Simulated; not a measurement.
**λ, α²F and ρ(T) of TmGa3 (Pm-3m)**

Wanted: the electron–phonon coupling λ, α²F(ω) and the phonon-limited resistivity of TmGa3 (Pm-3m), on meshes from cheap to dear.

Method: DFT PBEsol, scalar-relativistic, plane waves, PAW, the trivalent lanthanide norm-conserving with 4f in the core.

This is a report of a sequence of runs, with most program output left out.

## 1. The starting structure

Symmetry: Pm-3m, No. 221, cubic system. Conventional cell: a = 4.188 Å, b = 4.188 Å, c = 4.188 Å, α = 90.00°, β = 90.00°, γ = 90.00°. Nearest to Tm lie 12 Ga at 2.96 Å. Nearest to Ga lie 4 Tm at 2.96 Å and 8 Ga at 2.96 Å. Farther neighbours are not listed.

## 2. Relaxing cell and atoms

The structure is brought to rest under this functional.

input.yaml

```yaml
crystal:
  lattice:
    - [4.188, 0.0, 0.0]
    - [0.0, 4.188, 0.0]
    - [0.0, 0.0, 4.188]
  atoms:
    - { symbol: Tm, position: [0.0, 0.0, 0.0] }
    - { symbol: Ga, position: [0.0, 0.5, 0.5] }
    - { symbol: Ga, position: [0.5, 0.0, 0.5] }
    - { symbol: Ga, position: [0.5, 0.5, 0.0] }
kpoints:
  mp_grid: { grid: [8, 8, 8] }
hamiltonian:
  xc: pbesol
  pseudopotentials:
    kind: paw
    paw: { Tm: "pseudopotentials/pbe/nc/lanthanide_3plus/Tm.nc.paw" }
scf:
  occupations: { method: gaussian, width: 0.1 }
output:
  forces: true
  stress: true
  eigenvalues: true
relax:
  adjacent_minimum: "off"
  f_tol: 0.005
  max_steps: 80
  cell: { stress_tol: 0.05 }
```

On the command line:

```bash
> dft run input.yaml --threads 4 --pin off --max-ram 10240MiB --backend cpu --events-out ev --progress --plain --runs-dir out
```

The job ended after 15 s (4 threads of Arm Neoverse V1, shared host; peak memory 0.5 GiB).

The files freeze the 4f shell of Tm into the core, so its moment is left out.

The steps of the relaxation:

```csv
step,energy less that of the first step (eV),largest force component (eV/Å),pressure (GPa),volume (Å³)
1,0.0000,0.0000,-1.48,73.45
2,-0.0046,0.0000,1.32,71.03
3,-0.0078,0.0000,-0.04,72.15
4*,-0.0064,0.0000,-0.07,72.15
5,-0.0065,0.0000,0.00,72.09
6*,-0.0064,0.0000,0.00,72.09
```

Relaxation steps marked * repeat the geometry before them on a plane-wave basis chosen anew for their cell, so energy and pressure can jump there.

Forces are held to the 48 operations that the run works with; a distortion that breaks them can't arise in this run.

```
conventional cell, symmetrised  before  after  change
                         a (Å)   4.188  4.162  -0.6 %
                         b (Å)   4.188  4.162  -0.6 %
                         c (Å)   4.188  4.162  -0.6 %
              volume (Å³/atom)   18.36  18.02  -1.9 %
```

This step gave:

```yaml
pressure: -0.002957 GPa
volume_per_atom: 18.02 Å³
metallic_on_mesh: yes
gap_on_the_k_mesh: 0 eV
```

The largest force is now zero by symmetry and the largest stress component 0.0030 GPa, small enough for phonons.

## 3. Phonons by linear response: q 2×2×2, k 4×4×4

Before any scattering is computed, the phonons show whether the structure is a minimum.

input.yaml

```yaml
crystal:
  lattice:
    - [4.1619358433, 0.0, 0.0]
    - [0.0, 4.1619358433, 0.0]
    - [0.0, 0.0, 4.1619358433]
  atoms:
    - { symbol: Tm, position: [0.0, 0.0, 0.0] }
    - { symbol: Ga, position: [0.0, 0.5, 0.5] }
    - { symbol: Ga, position: [0.5, 0.0, 0.5] }
    - { symbol: Ga, position: [0.5, 0.5, 0.0] }
kpoints:
  mp_grid: { grid: [4, 4, 4] }
hamiltonian:
  xc: pbesol
  pseudopotentials:
    kind: paw
    paw: { Tm: "pseudopotentials/pbe/nc/lanthanide_3plus/Tm.nc.paw" }
scf:
  occupations: { method: methfessel_paxton, width: 0.2 }
output:
  eigenvalues: true
phonons:
  method: dfpt
  qmesh: [2, 2, 2]
  temperatures: { t_max: 1000, t_step: 50 }
  qpath:
    path:
      - [[0.0, 0.0, 0.0], [0.0, 0.5, 0.0], [0.5, 0.5, 0.0], [0.0, 0.0, 0.0], [0.5, 0.5, 0.5], [0.0, 0.5, 0.0]]
      - [[0.5, 0.5, 0.5], [0.5, 0.5, 0.0]]
    npoints: 10
```

The job ended after 69 s (4 threads; peak memory 0.71 GiB).

This step gave:

| Property | Result |
| --- | --- |
| share of imaginary modes in the plain interpolation between solved wavevectors | 0.0134 |
| highest frequency, solved or plainly interpolated | 203.9 cm⁻¹ |

Solved on the 2×2×2 mesh alone; all other wavevectors are interpolated. Phonon branches along the path, in cm⁻¹:

```csv
point,branch 1,branch 2,branch 3,branch 4,branch 9,branch 10,branch 11,branch 12
Γ,0,0,0,94,145,192,192,192
halfway,49,49,57,98,149,170,186,186
X,79,79,92,92,153,153,176,176
halfway,53,75,83,93,155,162,170,186
M,-53,59,83,83,133,182,182,189
halfway,38,67,70,97,151,176,177,180
Γ,0,0,0,94,145,192,192,192
halfway,53,53,72,86,144,160,188,188
R,-40,-40,58,69,140,204,204,204
halfway,52,66,73,74,144,174,182,196
X,79,79,92,92,153,153,176,176
jump to R,-40,-40,58,69,140,204,204,204
halfway,-31,30,74,74,138,193,193,198
M,-53,59,83,83,133,182,182,189
```

Lowest modes at the softest wavevector of the mesh. Modes at q = (0.000, 0.500, 0.500), with each element's share of the kinetic energy (negative means imaginary):

| mode | frequency (cm⁻¹) | Tm % | Ga % |
| --- | --- | --- | --- |
| 1 | -53.1 | 0 | 100 |
| 2 | 58.7 | 0 | 100 |
| 3 | 82.7 | 74 | 26 |
| 4 | 82.7 | 74 | 26 |
| 5 | 108.7 | 0 | 100 |
| 6 | 122.0 | 100 | 0 |

Displacements in mode 1 (-53.1 cm⁻¹), the largest set to 1, in the home cell:
```
Tm1 0.00 0.00 0.00
Ga2 0.00 0.00 0.00
Ga3 0.00 1.00 0.00
Ga4 0.00 0.00 1.00
```

Displacements in mode 3 (82.7 cm⁻¹), the largest set to 1, in the home cell:
```
Tm1 0.00 1.00 0.98
Ga2 0.00 0.92 0.93
Ga3 0.00 0.00 0.00
Ga4 0.00 0.00 0.00
```

Among the solved wavevectors the lowest mode, translations apart, is -53.1 cm⁻¹, imaginary.

## 4. Phonons by linear response: q 2×2×2, k 6×6×6

An imaginary mode on so few k-points may come from the sampling, so the phonons are repeated with another k mesh.

input.yaml: that of step 3 with these lines changed.

```diff
@@ -11,3 +11,3 @@
 kpoints:
-  mp_grid: { grid: [4, 4, 4] }
+  mp_grid: { grid: [6, 6, 6] }
 hamiltonian:
```

It took 2.3 min on 4 threads; peak memory 1 GiB.

This step gave:

```
zero point energy                                                              : 0.09547 eV/cell
share of imaginary modes in the plain interpolation between solved wavevectors : 0
highest frequency, solved or plainly interpolated                              : 193.6 cm⁻¹
Debye temperature (second moment)                                              : 250 K
```

Solved on the 2×2×2 mesh alone; all other wavevectors are interpolated. The phonon branches at the labelled points (cm⁻¹):

| point | branch 1 | branch 2 | branch 3 | branch 4 | branch 9 | branch 10 | branch 11 | branch 12 |
| --- | --- | --- | --- | --- | --- | --- | --- | --- |
| Γ | 0 | 0 | 0 | 100 | 138 | 190 | 190 | 190 |
| halfway | 50 | 50 | 75 | 104 | 146 | 180 | 184 | 184 |
| X | 82 | 82 | 95 | 95 | 155 | 158 | 174 | 174 |
| halfway | 80 | 88 | 101 | 101 | 165 | 168 | 169 | 182 |
| M | 73 | 97 | 97 | 107 | 147 | 182 | 182 | 182 |
| halfway | 55 | 71 | 95 | 105 | 154 | 177 | 178 | 183 |
| Γ | 0 | 0 | 0 | 100 | 138 | 190 | 190 | 190 |
| halfway | 67 | 67 | 94 | 94 | 145 | 167 | 187 | 187 |
| R | 44 | 44 | 83 | 83 | 137 | 194 | 194 | 194 |
| halfway | 74 | 86 | 87 | 97 | 147 | 176 | 180 | 191 |
| X | 82 | 82 | 95 | 95 | 155 | 158 | 174 | 174 |
| jump to R | 44 | 44 | 83 | 83 | 137 | 194 | 194 | 194 |
| halfway | 60 | 79 | 90 | 90 | 139 | 188 | 188 | 189 |
| M | 73 | 97 | 97 | 107 | 147 | 182 | 182 | 182 |

Lowest modes at the softest wavevector of the mesh. Modes at q = (0.500, 0.500, 0.500), with each element's share of the kinetic energy:

```
mode  frequency (cm⁻¹)  Tm %  Ga %
   1              43.7     0   100
   2              43.7     0   100
   3              82.6    68    32
   4              82.6    68    32
   5              82.6    68    32
   6             131.5     0   100
```

Displacements in mode 1 (43.7 cm⁻¹), the largest set to 1, in the home cell:
```
Tm1  0.00  0.00  0.00
Ga2  0.54  0.00  0.00
Ga3  0.00 -1.00  0.00
Ga4  0.00  0.00  0.46
```

Displacements in mode 3 (82.6 cm⁻¹), the largest set to 1, in the home cell:
```
Tm1 0.00 1.00 0.14
Ga2 0.00 0.11 0.76
Ga3 0.11 0.00 0.00
Ga4 0.76 0.00 0.00
```

Among the solved wavevectors the lowest mode, translations apart, is 43.7 cm⁻¹, so these are real on this k mesh.

## 5. Electron–phonon run: q 2×2×2, k 6×6×6, scattering 8×8×8

Phonons, couplings and the Boltzmann equation in one run.

input.yaml: that of step 4 with these lines changed.

```diff
@@ -30 +30,5 @@
     npoints: 10
+  electrical_resistivity:
+    mesh: [8, 8, 8]
+    temperatures: [20.0, 50.0, 77.0, 100.0, 150.0, 200.0, 300.0, 400.0, 600.0, 800.0]
+  superconductivity: { mesh: [8, 8, 8] }
```

It took 5 min on 4 threads; peak memory 2.9 GiB.

Numbers from this step:

```yaml
resistivity_at_300_k: 11.69 μΩ cm
coupling_constant_lambda: 0.4658
density_of_states_at_the_fermi_level: 0.6753 states/eV a spin and cell
log_mean_phonon_energy_omega_log: 13 meV
transport_coupling_constant_lambda_tr: 0.4748, 0.4748, 0.4748 (xx, yy, zz)
drude_plasma_energy: 6.876, 6.876, 6.876 eV (xx, yy, zz)
resistivity_times_mean_free_path: 10.84, 10.84, 10.84 × 10⁻¹⁶ Ω m² (xx, yy, zz)
second_moment_phonon_energy_omega: 14.94 meV
```

The Eliashberg function α²F has structure finer than the step of the table below, so its rows give means over 1 meV, whole bins alone (the curve runs from 0.096 to 24.5 meV). Peaks (meV: height): α²F 8.6: 0.151, 10.9: 0.331, 11.6: 0.339, 13.6: 0.284, 14.9: 0.299, 17.8: 0.556, 22.8: 0.457; α²F tr 8.6: 0.162, 10.9: 0.399, 11.6: 0.373, 13.6: 0.297, 14.9: 0.316, 17.8: 0.466, 22.6: 0.384.

Eliashberg function α²F against phonon energy; means over each step:

| phonon energy (meV) | α²F | α²F tr |
| --- | --- | --- |
| 1 | 1.5e-5 | 1.5e-5 |
| 2 | 3.2e-4 | 2.2e-4 |
| 3 | 0.00210 | 0.00152 |
| 4 | 0.00667 | 0.00510 |
| 5 | 0.0175 | 0.0160 |
| 6 | 0.0360 | 0.0371 |
| 7 | 0.0567 | 0.0588 |
| 8 | 0.104 | 0.109 |
| 9 | 0.110 | 0.116 |
| 10 | 0.151 | 0.183 |
| 11 | 0.266 | 0.319 |
| 12 | 0.243 | 0.265 |
| 13 | 0.197 | 0.210 |
| 14 | 0.220 | 0.229 |
| 15 | 0.269 | 0.286 |
| 16 | 0.0234 | 0.0246 |
| 17 | 0.116 | 0.107 |
| 18 | 0.375 | 0.322 |
| 19 | 0.138 | 0.128 |
| 20 | 0.109 | 0.112 |
| 21 | 0.188 | 0.176 |
| 22 | 0.285 | 0.250 |
| 23 | 0.312 | 0.256 |
| 24 | 0.0486 | 0.0363 |

Resistivity, by row:

```csv
T (K),ρ_xx (μΩ cm),ρ_yy,ρ_zz,"ρ by Ziman's lowest order, mean","ρ by relaxation times, mean",within 2 % of the coarser mesh
20,0.04048,0.04048,0.04048,0.06624,0.04175,yes
50,0.8311,0.8311,0.8311,0.9833,0.8121,no
77,2.043,2.043,2.043,2.196,2.008,no
100,3.118,3.118,3.118,3.254,3.085,no
150,5.366,5.366,5.366,5.486,5.346,no
200,7.514,7.514,7.514,7.646,7.506,no
300,11.69,11.69,11.69,11.88,11.7,no
400,15.81,15.81,15.81,16.11,15.83,no
600,24.03,24.03,24.03,24.67,24.08,no
800,32.25,32.25,32.25,33.38,32.32,no
```

The run reports squared frequencies that differ by up to 44 % between the solve mesh and the fine mesh. By its own test the run is not converged in the mesh. λ = 0.466 and 11.7 μΩ cm at 300 K. The run's own test puts 40 % between its two finest meshes on the component of the resistivity at 300 K that moves most, so it is not converged. By the run's own test λ moves by 27 % between its two finest scattering meshes.

[end of part 1 of 2]

[Logs are printed without paths, hosts, clocks, repeated set-up lines and the standing remarks that a program may print on its own settings, such as how far it seeks lower states.]

[Hosts, paths, dates, database ids (printed as entryN), source tags and the programs' standing remarks are cut or masked in the printed files.]
